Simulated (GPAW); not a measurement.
Computed results, one entry a study.

**Si/Rh(110) in an electric field**

The cell holds 6 atoms: 5 Rh and 1 Si. Its edges and angles: a = 3.800 Å, b = 2.687 Å, c = 23.231 Å, α = 90.0°, β = 90.0°, γ = 90.0°. Vacuum lies along c.

| Quantity | Value |
| --- | --- |
| method | GPAW, PAW setups; slab in vacuum (and 2 further levels or steps) |
| program | GPAW 26.7.0 |
| settings of one run | mode pw, cutoff 400 eV, PBE, k mesh (8, 12), fermi-dirac smearing, smearing width 0.1 eV, nbands 200, dipole on, probe 5.8 Å |
| cost | 10 runs, 2.9 h in all on 1 thread of Arm Neoverse V1, shared host (the runs of this entry) |
| notes | The in-plane lattice was kept as typed, which isn’t the functional’s own and leaves some strain; spin-orbit coupling and temperature are left out. |
| work function, upper and lower face | 4.641 and 4.605 eV |
| dipole along the normal | -0.00201 e Å |
| induced dipole per field | 0.544 e Å per V/Å |
| out-of-plane polarisability per area, α/(ε0 A) | 9.64 Å |

The field induces 0.544 e Å per V/Å, a polarisable thickness α/(ε0 A) of 9.64 Å beside 6.72 Å between the outermost nuclei. A perfect conductor would give the distance between its two image planes; a dielectric of thickness t gives t(1 - 1/ε). The induced dipole is linear in the field over this range.

[Hosts, paths, dates, database ids (printed as entryN), source tags and the programs' standing remarks are cut or masked in the printed files.]
